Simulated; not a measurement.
# Simulated STM of 1T-HgI2, 2 layers, AB, part 3 of 3

What would an STM show on 1T-HgI2, 2 layers, AB at several biases?

Plane-wave DFT, LDA, built-in PAW (the session's first sound run).

So far. Step 2 (Relaxing the slab): The lattice constant a goes from 3.708 to 4.202 Å.

### 3. Band densities for the images (continued)

Level of this step: plane-wave DFT, LDA, built-in PAW; Tersoff-Hamann images.

Projected DOS per atom over height of the atomic layer and energy from the Fermi level. Layers: I Hg I I Hg I from below.

Values in states/eV, 22 rows by 6 columns, each cell a mean:
```
0.00 0.00 0.00 0.00 0.00 0.00
0.00 0.00 0.00 0.00 0.00 0.00
0.00 0.00 0.00 0.00 0.00 0.00
0.00 0.00 0.00 0.00 0.00 0.00
0.00 0.01 0.00 0.00 0.01 0.00
0.42 0.74 0.46 0.46 0.74 0.42
0.54 0.95 0.54 0.54 0.95 0.54
0.21 0.37 0.18 0.18 0.37 0.21
0.06 0.11 0.05 0.05 0.11 0.06
0.00 0.00 0.00 0.00 0.00 0.00
0.00 0.00 0.00 0.00 0.00 0.00
1.60 0.26 1.96 1.96 0.26 1.60
1.77 0.26 1.82 1.82 0.26 1.77
1.86 0.20 1.27 1.27 0.20 1.86
1.19 0.05 0.99 0.99 0.05 1.19
1.78 0.09 1.72 1.72 0.09 1.78
1.42 0.10 1.44 1.44 0.10 1.42
0.71 0.08 0.83 0.83 0.08 0.71
0.81 0.07 0.96 0.96 0.07 0.81
0.36 0.02 0.41 0.41 0.02 0.36
0.02 0.02 0.01 0.01 0.02 0.02
0.33 0.54 0.36 0.36 0.54 0.33
```
Columns: height of the atomic layer (Å) from 8.5 to 18.5 (not evenly spaced); rows upwards: energy from the Fermi level (eV) from -4.97 to 3.92.

Band density in the ca plane at fractional y = 0.000, with atoms of Hg and I within 0.2 Å of it.

Ten steps, logarithmic in the rise over the least value, from '0' (0.00 Å⁻³) to '9' (0.11 Å⁻³), each cell a mean:
```
00000000000000001111114899831111147998999864
00000000000000011233324777622332136899899753
00000000000000012345542233234554324688887642
00000000000000123567764212456776422466665311
00000000000000124577876323567877531234432111
00000000000000124578876423577887531123321111
00000000000000123567775312467776532345553211
00000000000000013456653111345665323577876431
00000000000000012344432555423443235789998752
00000000000000001122215899731221146898899863
00000000000000000111113899721110147999999974
```
Columns run along c (16.0 Å, from fractional 0.05 to 0.64 of the cell), rows up along a (4.2 Å). Atoms in or near the plane, at fractional coordinates: Hg at (0.38, 0.00), I at (0.56, 0.00).

Band density in the ca plane at fractional y = 0.000, with atoms of Hg and I within 0.2 Å of it.

Values in Å⁻³, 6 rows by 16 columns, each cell a mean:
```
0.00 0.00 0.00 0.00 0.00 0.00 0.00 0.00 0.08 0.09 0.01 0.01 0.05 0.13 0.14 0.04
0.00 0.00 0.00 0.00 0.00 0.00 0.02 0.03 0.01 0.01 0.03 0.02 0.02 0.09 0.08 0.01
0.00 0.00 0.00 0.00 0.00 0.01 0.04 0.07 0.02 0.02 0.07 0.05 0.01 0.01 0.01 0.00
0.00 0.00 0.00 0.00 0.00 0.00 0.04 0.06 0.02 0.01 0.06 0.04 0.01 0.02 0.02 0.00
0.00 0.00 0.00 0.00 0.00 0.00 0.01 0.02 0.02 0.02 0.02 0.02 0.03 0.11 0.10 0.02
0.00 0.00 0.00 0.00 0.00 0.00 0.00 0.00 0.09 0.11 0.00 0.00 0.06 0.14 0.14 0.05
```
Columns run along c (16.0 Å, from fractional 0.05 to 0.64 of the cell), rows up along a (4.2 Å). Atoms in or near the plane, at fractional coordinates: Hg at (0.38, 0.00), I at (0.56, 0.00).

Band density in the ca plane at fractional y = 0.000, with atoms of Hg and I within 0.2 Å of it.

Values in Å⁻³, 6 rows by 16 columns, each cell a mean:
```
0.00 0.00 0.00 0.00 0.00 0.00 0.01 0.01 0.11 0.13 0.02 0.01 0.08 0.21 0.21 0.06
0.00 0.00 0.00 0.00 0.00 0.01 0.03 0.06 0.03 0.03 0.06 0.04 0.03 0.14 0.13 0.03
0.00 0.00 0.00 0.00 0.00 0.01 0.07 0.13 0.04 0.03 0.12 0.08 0.02 0.03 0.02 0.02
0.00 0.00 0.00 0.00 0.00 0.01 0.06 0.11 0.04 0.03 0.11 0.07 0.02 0.04 0.04 0.02
0.00 0.00 0.00 0.00 0.00 0.00 0.02 0.04 0.04 0.04 0.04 0.03 0.05 0.18 0.17 0.03
0.00 0.00 0.00 0.00 0.00 0.00 0.01 0.01 0.13 0.15 0.01 0.01 0.09 0.21 0.22 0.07
```
Columns run along c (16.0 Å, from fractional 0.05 to 0.64 of the cell), rows up along a (4.2 Å). Atoms in or near the plane, at fractional coordinates: Hg at (0.38, 0.00), I at (0.56, 0.00).

Over the biases and setpoints the corrugation runs from 0.091 to 0.81 Å.

### 4. Varying the input

A run with a changed input: it repeats the earlier run that gave the images with kpoints.mp_grid.grid from [18, 18, 1] to [5, 5, 1]; its output block differs too.

The input, input.yaml:

```yaml
crystal:
  lattice:
    - [4.2015628974, 0.0, 0.0]
    - [-2.1007814487, 3.6386602047, 0.0]
    - [0.0, 0.0, 27.0413231381]
  atoms:
    - { symbol: I, position: [0.6666666667, 0.3333333333, 0.3143337313] }
    - { symbol: Hg, position: [0.0, 0.0, 0.3773918587] }
    - { symbol: I, position: [0.3333333333, 0.6666666667, 0.4406552621] }
    - { symbol: I, position: [0.0, 0.0, 0.5593447379] }
    - { symbol: Hg, position: [0.3333333333, 0.6666666667, 0.6226081413] }
    - { symbol: I, position: [0.6666666667, 0.3333333333, 0.6856662687] }
kpoints:
  mp_grid: { grid: [5, 5, 1] }
hamiltonian:
  xc: lda
scf:
  occupations: { method: fermi_dirac, width: 0.05 }
  convergence: { dr2_threshold: 1.0e-09 }
  n_extra_bands: 13
efield:
  axis: 3
  dipole_correction: true
  ramp_position: 0.97
  ramp_width: 0.06
output:
  band_densities: [{ e_range: [-1.5, 0] }, { e_range: [0, 1.5] }]
  write_potential: true
  write_density: true
  volumetric_format: npy
```

Run with:

```
> dft run input.yaml --threads 2 --pin off --max-ram 3072MiB --backend cpu --events-out ev --progress --plain --runs-dir out
```

Numbers of over 12 decimals in the logs are rounded to 6 here.

What it wrote:

```text
[...]
Crystal: 6 atoms, lattice volume = 413.409 Å³
Basis set: ecut = 420 eV, 7969 PW (Γ)
Bands: 67, of which v1, the nominal top of the filled ones, is band 54 counted from 1 (53 counted from 0)
Symmetry: 6 space group operations
k-points: 5 of 25 (time reversal used)
[...]
SCF iter   1: F=—  HF=-56469.473831 eV  |F-HF|=—  |Δ(HF+E_count)|=         —  Δρ=3.46e-3  dr2=2.25e-2  ethr=1.77e-3  p=0.000 e·Å  D=9.16e-14 V/Å  ΔV_dip=-0.00 eV  dr2_dipole=4.06e-7  V_vac-E_F(+/−)=5.56/5.56 eV  ⟨swp⟩=11.8  Hψ=1745  notcnv=0  defer=5
[...]
SCF iter  10: F=-56469.469957 eV  HF=-56469.469957 eV  |F-HF|=0.00e0  |Δ(HF+E_count)|=   1.99e-9  Δρ=2.01e-7  dr2=2.43e-10  ethr=1.00e-12  p=-0.000 e·Å  D=-8.03e-8 V/Å  ΔV_dip=0.00 eV  dr2_dipole=1.66e-12  V_vac-E_F(+/−)=5.49/5.49 eV  ⟨swp⟩=12.2  Hψ=1296  notcnv=0
SCF 1 converged in 10 iterations: F = -56469.469957 eV  dr2 = 2.43e-10
[...]
SCF converged after 10 iterations
Free energy (F): -56469.469957 eV
[...]
Internal energy: -56469.469953 eV  (E = F + TS)
E sigma→0 (E₀):  -56469.469955 eV
Entropy (-TS):   -0.000004 eV (-0.001 meV/atom)
Fermi energy:    1.159499 eV
Dipole field:    D = 0.000001 V/Å  (p = 0.000003 e·Å, saw-weighted, corrected)
Work function:   Φ+ = 5.4911 eV   Φ− = 5.4911 eV
[...]
--- Band table (eV; the first three rows and the last of 5) ---
  k-point 0: bands = [... 50 lower, 0.4719, 0.4719, 0.5804, 0.5804, 2.1211, 2.8943, 4.5476, 4.6491, ... 9 higher]
  k-point 1: bands = [... 50 lower, -0.4715, 0.1463, 0.3255, 0.4993, 2.7770, 2.8234, 5.1627, 5.5291, ... 9 higher]
  k-point 2: bands = [... 50 lower, -0.3311, 0.1757, 0.2763, 0.4152, 1.7611, 2.2075, 5.0501, 5.3905, ... 9 higher]
  k-point 4: bands = [... 50 lower, -0.3802, -0.3611, -0.0069, 0.1570, 2.1957, 2.5591, 5.8693, 5.8742, ... 9 higher]
--- Band densities, each state counted as filled ---
  window                                       electrons  max residual (eV)  cut levels
  e_range: [-1.5, 0]                            6.480000             3.5e-6           0
  e_range: [0, 1.5]                             2.480000             5.1e-5           0
```

The job ended after 18 s (2 threads of Arm Neoverse N1, shared host; peak memory 0.65 GiB; 33 s of CPU time).

| quantity | this run | earlier run | difference |
| --- | --- | --- | --- |
| decay constant at -1.5 V (Å⁻¹) | 1.444 | 1.451 | -0.0066 |
| corrugation at -1.5 V, setpoint from 3 Å (Å) | 0.8393 | 0.7357 | 0.10 |
| decay constant at +1.5 V (Å⁻¹) | 1.246 | 1.206 | 0.040 |
| corrugation at +1.5 V, setpoint from 3 Å (Å) | 0.1399 | 0.2134 | -0.074 |

What moves beyond 0.01 in its unit (for the dipole 0.5 % and 5e-5 e·Å, for corrugations under 0.1 Å a tenth of their size): corrugation at -1.5 V, setpoint from 3 Å (+0.104 Å), corrugation at +1.5 V, setpoint from 3 Å (-0.0736 Å) and decay constant at +1.5 V (+0.0396 Å⁻¹).

The change shows in the results, which are not taken further.

### 5. A changed input: basis.ecutwfc = "40.4 Ry" and hamiltonian.xc = "pbe"

This step: plane-wave DFT, LDA, built-in PAW; Tersoff-Hamann images, but for the change named below.

Another changed input: it repeats the earlier run that gave the images with basis.ecutwfc to 40.4 Ry and hamiltonian.xc from lda to pbe; its output block differs too.

input.yaml, as its differences from that of step 4:

```diff
@@ -13,5 +13,5 @@
 kpoints:
-  mp_grid: { grid: [5, 5, 1] }
+  mp_grid: { grid: [18, 18, 1] }
 hamiltonian:
-  xc: lda
+  xc: pbe
 scf:
@@ -30 +30,3 @@
   volumetric_format: npy
+basis:
+  ecutwfc: "40.4 Ry"
```

What it wrote:

```text
[...]
Crystal: 6 atoms, lattice volume = 413.409 Å³
Basis set: ecut = 549.670002 eV, 11947 PW (Γ)
Bands: 67, of which v1, the nominal top of the filled ones, is band 54 counted from 1 (53 counted from 0)
Symmetry: 6 space group operations
k-points: 37 of 324 (time reversal used)
[...]
SCF iter   1: F=—  HF=-57679.635871 eV  |F-HF|=—  |Δ(HF+E_count)|=         —  Δρ=9.30e-4  dr2=8.16e-3  ethr=1.77e-3  p=0.000 e·Å  D=9.27e-14 V/Å  ΔV_dip=-0.00 eV  dr2_dipole=7.93e-10  V_vac-E_F(+/−)=5.28/5.28 eV  ⟨swp⟩=12.2  Hψ=12806  notcnv=0  defer=60
[...]
SCF iter  10: F=-57679.637231 eV  HF=-57679.637231 eV  |F-HF|=3.64e-11  |Δ(HF+E_count)|=  4.37e-10  Δρ=9.60e-8  dr2=1.14e-10  ethr=1.00e-12  p=0.000 e·Å  D=5.83e-7 V/Å  ΔV_dip=-0.00 eV  dr2_dipole=3.22e-11  V_vac-E_F(+/−)=5.28/5.28 eV  ⟨swp⟩=12.4  Hψ=9031  notcnv=0
SCF 1 converged in 10 iterations: F = -57679.637231 eV  dr2 = 1.14e-10
[...]
SCF converged after 10 iterations
Free energy (F): -57679.637231 eV
[...]
Internal energy: -57679.637230 eV  (E = F + TS)
E sigma→0 (E₀):  -57679.637230 eV
Entropy (-TS):   -0.000001 eV (-0.000 meV/atom)
Fermi energy:    1.413022 eV
Dipole field:    D = -0.000005 V/Å  (p = -0.000011 e·Å, saw-weighted, corrected)
Work function:   Φ+ = 5.2790 eV   Φ− = 5.2789 eV
[...]
--- Band table (eV; the first three rows and the last of 37) ---
  k-point 0: bands = [... 50 lower, 0.7119, 0.7119, 0.8180, 0.8180, 2.5456, 3.2780, 4.9871, 5.1026, ... 9 higher]
  k-point 1: bands = [... 50 lower, 0.5959, 0.6959, 0.6971, 0.8091, 2.6728, 3.3141, 5.1276, 5.2520, ... 9 higher]
  k-point 2: bands = [... 50 lower, 0.3300, 0.4427, 0.6549, 0.7861, 2.9339, 3.3557, 5.4442, 5.6005, ... 9 higher]
  k-point 36: bands = [... 50 lower, -0.1023, 0.0362, 0.0362, 0.1998, 2.8523, 2.8524, 6.1658, 6.6207, ... 9 higher]
--- Band densities, each state counted as filled ---
  window                                       electrons  max residual (eV)  cut levels
  e_range: [-1.5, 0]                            7.240741             3.2e-6           0
  e_range: [0, 1.5]                             2.216049             1.6e-4           0
```

Elapsed: 3.3 min, on 2 threads; peak memory 1.9 GiB; 6.5 min of CPU time.

Numbers from this step:

```yaml
dipole_along_the_normal: -1.08e-5 e·Å
decay_constant_at_minus_1p5_v: 1.419 Å⁻¹
decay_constant_at_plus_1p5_v: 1.176 Å⁻¹
```

Tip height over the top atom over a1 and a2. Constant current at the density 1.525e-04 e/Å^3, sample bias -1.5 V.

Values in Å, 12 rows by 16 columns, each cell a mean:
```
2.59 2.63 2.69 2.77 2.84 2.89 2.93 2.95 2.95 2.92 2.88 2.82 2.75 2.68 2.62 2.59
2.71 2.72 2.73 2.75 2.78 2.80 2.82 2.82 2.81 2.80 2.77 2.75 2.73 2.72 2.71 2.71
2.86 2.83 2.79 2.74 2.71 2.69 2.69 2.69 2.72 2.75 2.79 2.83 2.86 2.88 2.89 2.89
2.96 2.90 2.83 2.75 2.68 2.64 2.64 2.69 2.77 2.84 2.91 2.97 3.00 3.02 3.02 3.00
3.03 2.95 2.85 2.75 2.68 2.66 2.72 2.81 2.92 3.01 3.07 3.12 3.14 3.15 3.13 3.09
3.05 2.96 2.85 2.75 2.71 2.74 2.83 2.94 3.04 3.12 3.17 3.21 3.22 3.21 3.18 3.13
3.04 2.93 2.82 2.75 2.77 2.85 2.96 3.07 3.16 3.22 3.25 3.27 3.27 3.25 3.20 3.13
2.99 2.87 2.78 2.76 2.82 2.93 3.04 3.13 3.21 3.26 3.29 3.29 3.27 3.24 3.18 3.10
2.88 2.77 2.73 2.78 2.88 3.00 3.10 3.18 3.24 3.27 3.28 3.27 3.24 3.18 3.11 3.01
2.77 2.68 2.70 2.79 2.91 3.02 3.11 3.18 3.23 3.24 3.24 3.22 3.17 3.10 3.01 2.90
2.61 2.60 2.68 2.80 2.91 3.01 3.09 3.14 3.17 3.17 3.15 3.11 3.04 2.96 2.85 2.72
2.54 2.58 2.68 2.79 2.89 2.97 3.03 3.07 3.09 3.08 3.04 2.99 2.91 2.81 2.70 2.59
```
Columns: a1 from 0 to 0.944; rows upwards: a2 from 0 to 0.944.

Tip height over the top atom over a1 and a2. Constant current at the density 7.871e-05 e/Å^3, sample bias +1.5 V.

Values in Å, 12 rows by 16 columns, each cell a mean:
```
3.00 3.00 3.00 2.99 2.98 2.97 2.97 2.96 2.96 2.97 2.98 2.99 3.00 3.00 3.00 3.01
3.01 3.00 2.98 2.96 2.95 2.93 2.92 2.91 2.92 2.94 2.96 2.98 2.99 3.01 3.01 3.01
3.01 2.99 2.96 2.93 2.90 2.87 2.86 2.87 2.90 2.93 2.96 2.99 3.01 3.03 3.03 3.03
3.01 2.98 2.94 2.90 2.87 2.85 2.85 2.87 2.91 2.95 2.98 3.01 3.03 3.04 3.04 3.03
3.00 2.97 2.93 2.89 2.86 2.86 2.87 2.91 2.95 2.99 3.02 3.04 3.05 3.05 3.05 3.03
3.00 2.96 2.93 2.90 2.89 2.89 2.92 2.96 2.99 3.02 3.04 3.05 3.05 3.05 3.04 3.03
3.00 2.97 2.95 2.93 2.93 2.95 2.98 3.01 3.03 3.04 3.05 3.05 3.05 3.05 3.04 3.03
3.01 2.98 2.97 2.96 2.97 2.99 3.02 3.03 3.05 3.05 3.05 3.05 3.05 3.05 3.04 3.03
3.01 3.00 2.99 3.00 3.01 3.03 3.04 3.05 3.05 3.05 3.05 3.05 3.05 3.05 3.05 3.03
3.01 3.00 3.00 3.01 3.03 3.04 3.05 3.05 3.05 3.05 3.05 3.05 3.05 3.05 3.04 3.03
3.01 3.00 3.01 3.02 3.03 3.04 3.04 3.04 3.03 3.03 3.04 3.04 3.04 3.03 3.03 3.02
3.00 3.00 3.01 3.02 3.02 3.02 3.01 3.01 3.01 3.01 3.01 3.02 3.02 3.02 3.01 3.01
```
Columns: a1 from 0 to 0.944; rows upwards: a2 from 0 to 0.944.

| quantity | this run | earlier run | difference |
| --- | --- | --- | --- |
| decay constant at -1.5 V (Å⁻¹) | 1.419 | 1.451 | -0.032 |
| corrugation at -1.5 V, setpoint from 3 Å (Å) | 0.7713 | 0.7357 | 0.036 |
| decay constant at +1.5 V (Å⁻¹) | 1.176 | 1.206 | -0.030 |
| corrugation at +1.5 V, setpoint from 3 Å (Å) | 0.2156 | 0.2134 | 0.0022 |

What moves beyond 0.01 in its unit (for the dipole 0.5 % and 5e-5 e·Å, for corrugations under 0.1 Å a tenth of their size): corrugation at -1.5 V, setpoint from 3 Å (+0.0355 Å), decay constant at -1.5 V (-0.0319 Å⁻¹) and decay constant at +1.5 V (-0.0301 Å⁻¹).

### 6. Results

```yaml
filled_states_sample_bias_minus_1_v_setpoint_the_mean_density_at_3_a: corrugation 0.81 Å, highest over I
filled_states_sample_bias_minus_1_v_setpoint_the_mean_density_at_5_a: corrugation 0.31 Å, highest over I
filled_states_sample_bias_minus_1p5_v_setpoint_the_mean_density_at_3_a: corrugation 0.74 Å, highest over I
filled_states_sample_bias_minus_1p5_v_setpoint_the_mean_density_at_5_a: corrugation 0.31 Å, highest over I
filled_states_sample_bias_minus_2p5_v_setpoint_the_mean_density_at_3_a: corrugation 0.62 Å, highest over I
filled_states_sample_bias_minus_2p5_v_setpoint_the_mean_density_at_5_a: corrugation 0.23 Å, highest over I
empty_states_sample_bias_plus_1_v_setpoint_the_mean_density_at_3_a: corrugation 0.39 Å, highest 2.4 Å off the nearest upper atom (I)
empty_states_sample_bias_plus_1_v_setpoint_the_mean_density_at_5_a: corrugation 0.39 Å, highest 2.4 Å off the nearest upper atom (I)
empty_states_sample_bias_plus_1p5_v_setpoint_the_mean_density_at_3_a: corrugation 0.21 Å, highest over I
empty_states_sample_bias_plus_1p5_v_setpoint_the_mean_density_at_5_a: corrugation 0.092 Å, highest 2.4 Å off the nearest upper atom (I)
empty_states_sample_bias_plus_2p5_v_setpoint_the_mean_density_at_3_a: corrugation 0.34 Å, highest over I
empty_states_sample_bias_plus_2p5_v_setpoint_the_mean_density_at_5_a: corrugation 0.091 Å, highest over I
```

In words: The bright spots lie over I in the filled states and over a site between the upper atoms or, by bias and height, over I in the empty states, with corrugations from 0.091 to 0.81 Å. Between 3 and 5 Å the density falls as exp(−2κz) with κ from 1.09 to 1.45 Å⁻¹, so the current drops by a factor of 8.9 to 18 per ångström. Biases count from the Fermi level of the run, which lies in the gap, so windows that don't reach a band edge give no image. The Tersoff-Hamann model takes an s-wave tip and leaves out forces between tip and sample. Spin-orbit coupling is left out, which matters for the bands of elements this heavy.

[Logs are printed without paths, hosts, clocks, repeated set-up lines and the standing remarks that a program may print on its own settings, such as how far it seeks lower states.]

[Hosts, paths, dates, database ids (printed as entryN), source tags and the programs' standing remarks are cut or masked in the printed files.]
